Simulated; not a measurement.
# Bands, cutoff and cost in G0W0 for GaN (honeycomb monolayer), part 2 of 2

Aim: see how the G0W0 gap of GaN (honeycomb monolayer) on PBE moves with empty bands and screening cutoff, and what each rung costs.

G0W0 on PBE, plane waves, PAW; PAW set soft_1. Known limits of the many-body steps: not at the basis limit; coarse mesh for a sheet; no spin-orbit coupling.

So far. Step 5 (997 empty bands, screening to 165 eV): Against the run with 9×9×1 mesh, 543 empty bands, screening to 110 eV, PAW set soft_1 files, the gap moves by +0.05 eV.

**6. Changing the k mesh: 6×6×1 mesh, 252 empty bands, screening to 66 eV, PAW set soft_1 files**

A second mesh at equal bands and cutoff isolates the sampling error. Bands and cutoff differ from the step before, so it is read against an earlier run that matches them.

input.yaml reads:

```yaml
crystal:
  lattice:
    - [3.2121602344, 0.0, 0.0]
    - [-1.6060801172, 2.781812364, 0.0]
    - [0.0, 0.0, 23.2]
  atoms:
    - { symbol: Ga, position: [0.3333333333, 0.6666666667, 0.4999998985] }
    - { symbol: "N", position: [0.6666666667, 0.3333333333, 0.5000001015] }
  periodic: [true, true, false]
kpoints:
  mp_grid: { grid: [6, 6, 1] }
hamiltonian:
  xc: pbe
  pseudopotentials: { kind: paw, paw: { folder: soft_1 } }
scf:
  occupations: { method: fixed }
gw:
  n_empty_bands: 252
  ecut_chi: 66.0
  qp_bands: [v2, c2]
  qp_kpoints: band_edges
  screening: { model: contour_deformation }
```

Launch:

```bash
$ dft run input.yaml --threads 3 --pin off --max-ram 92160MiB --backend cuda --events-out ev --progress --plain --runs-dir out --devices 1 --max-vram 13GiB
```

Numbers of over 12 decimals in the logs are rounded to 6 here.

What it wrote:

```text
[...]
GPUs: using 1 of 1 available (devices: 1).
[...]
GPU FFT provider: cuFFT
GPU libraries: cuBLAS 13.8.2, cuFFT 12.4.0, cuSOLVER 12.3.4
Crystal: 2 atoms, lattice volume = 207.307 Å³
Basis set: ecut = 420 eV, 4085 PW (Γ)
Bands: 13, of which v1, the nominal top of the filled ones, is band 9 counted from 1 (8 counted from 0)
Symmetry: 12 space group operations
[...]
5    11      0.9107    -8.4946    -3.6768   -13.4483  0.7653     2.2525     2.1875  root
     6     8     -9.5286   -20.0910     3.8199   -15.2584  0.6992   -10.5929   -10.5413  root
     6     9     -5.2888   -21.0790     3.1311   -17.0921  0.7326    -6.1682    -6.1447  root
     6    10     -0.2238    -5.2340    -3.4821    -9.6547  0.7874     0.7426     0.7148  root
     6    11      2.0916    -9.4943    -4.3699   -15.3072  0.7377     3.6771     3.5347  root ?
[key lines of the parts left out:]
SCF converged after 9 iterations
Free energy (F): -4167.207892 eV
Fermi energy:    -5.288812 eV
```

Run time: 12 s. Hardware: 1 × NVIDIA H100 80GB HBM3 (shared by 6 runs) with 3 threads of AMD EPYC 7R13 (Zen 3), shared host; peak memory 1.3 GiB; 10 s of CPU time.

This step gave:

| Item | Value |
| --- | --- |
| bands summed | 261 |
| plane waves in the screening matrix | 247 |
| G0W0 gap on the mesh | 4.061 eV |
| k of the valence top | 0.3333, 0.3333, 0 |
| k of the conduction bottom | 0, 0, 0 |
| starting gap on the mesh | 2.154 eV |
| least direct G0W0 gap on the computed points | 4.345 eV |

Against the run with 9×9×1 mesh, 252 empty bands, screening to 66 eV, PAW set soft_1 files, the gap moves by −0.07 eV.

**7. Changing the k mesh: 3×3×1 mesh, 252 empty bands, screening to 66 eV, PAW set soft_1 files**

Edit input.yaml of step 6 so:

```diff
@@ -10,3 +10,3 @@
 kpoints:
-  mp_grid: { grid: [6, 6, 1] }
+  mp_grid: { grid: [3, 3, 1] }
 hamiltonian:
```

What it wrote:

```text
[...]
GPUs: using 1 of 1 available (devices: 1).
[...]
GPU FFT provider: cuFFT
GPU libraries: cuBLAS 13.8.2, cuFFT 12.4.0, cuSOLVER 12.3.4
Crystal: 2 atoms, lattice volume = 207.307 Å³
Basis set: ecut = 420 eV, 4085 PW (Γ)
Bands: 13, of which v1, the nominal top of the filled ones, is band 9 counted from 1 (8 counted from 0)
Symmetry: 12 space group operations
[...]
1    10     -0.4740    -7.6411    -3.6534   -12.1018  0.7414     0.3662     0.3333  root
     1    11      0.0054    -5.8239    -3.2390    -9.7746  0.7479     0.7406     0.7171  root
     2     8     -9.4701   -20.0507     4.1113   -15.2322  0.6643   -10.2077   -10.1774  root
     2     9     -5.2324   -21.0262     3.4287   -17.0443  0.6921    -5.8002    -5.7856  root
     2    10     -0.2280    -5.1878    -3.8416    -9.6450  0.7417     0.4058     0.3876  root
     2    11      2.1371    -9.5275    -4.6037   -15.2747  0.7015     3.3903     3.2806  root ?
[key lines of the parts left out:]
SCF converged after 8 iterations
Free energy (F): -4167.044704 eV
Fermi energy:    -5.232357 eV
```

It took 8.8 s on 1 × NVIDIA H100 80GB HBM3 (shared by 6 runs) with 3 threads; peak memory 1.1 GiB; 6.7 s of CPU time.

This step gave:

```
bands summed                                 : 261
plane waves in the screening matrix          : 247
G0W0 gap on the mesh                         : 3.450 eV
k of the valence top                         : 0.3333, 0.3333, 0
k of the conduction bottom                   : 0, 0, 0
starting gap on the mesh                     : 2.124 eV
least direct G0W0 gap on the computed points : 3.740 eV
```

Against the run with 6×6×1 mesh, 252 empty bands, screening to 66 eV, PAW set soft_1 files, the gap moves by −0.61 eV, while the start moved by −0.03 eV.

**8. Changing the k mesh: 12×12×1 mesh, 252 empty bands, screening to 66 eV, PAW set soft_1 files**

Edit input.yaml of step 7 so:

```diff
@@ -10,3 +10,3 @@
 kpoints:
-  mp_grid: { grid: [3, 3, 1] }
+  mp_grid: { grid: [12, 12, 1] }
 hamiltonian:
```

What it wrote:

```text
[...]
GPUs: using 1 of 1 available (devices: 1).
[...]
GPU FFT provider: cuFFT
GPU libraries: cuBLAS 13.8.2, cuFFT 12.4.0, cuSOLVER 12.3.4
Crystal: 2 atoms, lattice volume = 207.307 Å³
Basis set: ecut = 420 eV, 4085 PW (Γ)
Bands: 13, of which v1, the nominal top of the filled ones, is band 9 counted from 1 (8 counted from 0)
Symmetry: 12 space group operations
[...]
17    11      1.7622    -9.1125    -4.0848   -14.6273  0.7450     3.2885     3.1922  root
    18     8     -9.5345   -20.0919     3.7805   -15.2598  0.7058   -10.6406   -10.5862  root
    18     9     -5.2943   -21.0753     3.0817   -17.0946  0.7414    -6.2136    -6.1932  root
    18    10     -0.2257    -5.2409    -3.4254    -9.6560  0.7977     0.7885     0.7640  root
    18    11      2.0868    -9.4954    -4.3216   -15.3103  0.7314     3.6827     3.5800  root ?
[key lines of the parts left out:]
SCF converged after 9 iterations
Free energy (F): -4167.211963 eV
Fermi energy:    -5.294277 eV
```

Run time: 42 s. Hardware: 1 × NVIDIA H100 80GB HBM3 (shared by 6 runs) with 3 threads; peak memory 1.7 GiB.

Numbers from this step:

```
bands summed                                 : 261
plane waves in the screening matrix          : 247
G0W0 gap on the mesh                         : 4.136 eV
k of the valence top                         : 0.3333, 0.3333, 0
k of the conduction bottom                   : 0, 0, 0
starting gap on the mesh                     : 2.156 eV
least direct G0W0 gap on the computed points : 4.407 eV
```

Against the run with 3×3×1 mesh, 252 empty bands, screening to 66 eV, PAW set soft_1 files, the gap moves by +0.69 eV, while the start moved by +0.03 eV.

**9. The runs together**

Times are wall times on 1 × NVIDIA H100 80GB HBM3 (shared by 6 runs) with 3 threads of AMD EPYC 7R13 (Zen 3), shared host, good to a factor of about two.

```
   mesh           files            frequency  bands summed  cutoff (eV)  start (eV)  G0W0 (eV)     time  host memory (GiB)
  9×9×1  PAW set soft_1  contour deformation            98           33       2.155      4.027     16 s                1.1
  9×9×1  PAW set soft_1  contour deformation           261           66       2.155      4.132     21 s                1.4
  9×9×1  PAW set soft_1  contour deformation           552          110       2.156      4.248     31 s                2.3
  9×9×1  PAW set soft_1  contour deformation          1006          165       2.155      4.298  2.1 min                4.4
  6×6×1  PAW set soft_1  contour deformation           261           66       2.154      4.061     12 s                1.3
  3×3×1  PAW set soft_1  contour deformation           261           66       2.124      3.450    8.8 s                1.1
12×12×1  PAW set soft_1  contour deformation           261           66       2.156      4.136     42 s                1.7
```

The parts of the quasiparticle energy at the two band edges (eV; QP = start + Σx + Σc − Vxc):

```
       run               edge  start      Σx     Σc     Vxc     Z     QP
  98 bands        valence top  -5.29  -21.08   3.26  -17.09  0.75  -6.01
  98 bands  conduction bottom  -3.14   -8.74  -2.63  -12.52  0.82  -1.99
 261 bands        valence top  -5.29  -21.08   3.09  -17.09  0.74  -6.19
 261 bands  conduction bottom  -3.14   -8.74  -2.70  -12.52  0.81  -2.06
 552 bands        valence top  -5.29  -21.08   2.89  -17.09  0.74  -6.39
 552 bands  conduction bottom  -3.14   -8.74  -2.79  -12.52  0.81  -2.14
1006 bands        valence top  -5.29  -21.08   2.74  -17.09  0.73  -6.53
1006 bands  conduction bottom  -3.14   -8.74  -2.88  -12.52  0.81  -2.24
```

**10. What came out**

| Quantity | Value |
| --- | --- |
| 98 bands, 33 eV | 4.027 eV |
| 261 bands, 66 eV | 4.132 eV |
| 552 bands, 110 eV | 4.248 eV |
| 1006 bands, 165 eV | 4.298 eV |
| estimated limit in bands and cutoff | 4.36 eV |
| mesh and start | 9×9×1, PBE |

**Reading.** A line in one over the bands through the two highest rungs gives 4.36 eV, +0.06 eV from the top rung; the pair below gives 4.35 eV, in fair agreement. The rungs stand 0.33 eV (98 bands), 0.23 eV (261 bands), 0.11 eV (552 bands) and 0.06 eV (1006 bands) from it. From 98 to 1006 bands the gap moves by +0.27 eV while the time grows 8.1-fold. Σc changes by −0.52 eV at the valence top and −0.25 eV at the conduction bottom, so the valence edge carries most of the change. On the 6×6×1 mesh in place of 9×9×1 the gap differs by −0.07 eV, of which −0.002 eV is already in the start. On the 3×3×1 mesh in place of 9×9×1 the gap differs by −0.68 eV, of which −0.03 eV is already in the start. On the 12×12×1 mesh in place of 9×9×1 the gap differs by +0.004 eV, of which +0.0002 eV is already in the start. The cheapest rung within 0.1 eV of this estimate is that with 1006 bands (2.1 min). The mesh in the plane is coarse for a sheet; gap and any exciton binding can still move on denser ones. The many-body steps are scalar-relativistic: spin-orbit coupling is not in them.

[Paths, hosts, dates, memory and timing lines, banners, echoed tables and standing remarks are left out of the program output.]

[Logs are printed without paths, hosts, clocks, repeated set-up lines and the standing remarks that a program may print on its own settings, such as how far it seeks lower states.]

[Runs of the session that timed out or met a known fault of the program may be left out.]

[Cells called generated may have been cut or substituted from an entry of the Crystallography Open Database or the Materials Project.]

[Hosts, paths, dates, database ids (printed as entryN), source tags and the programs' standing remarks are cut or masked in the printed files.]
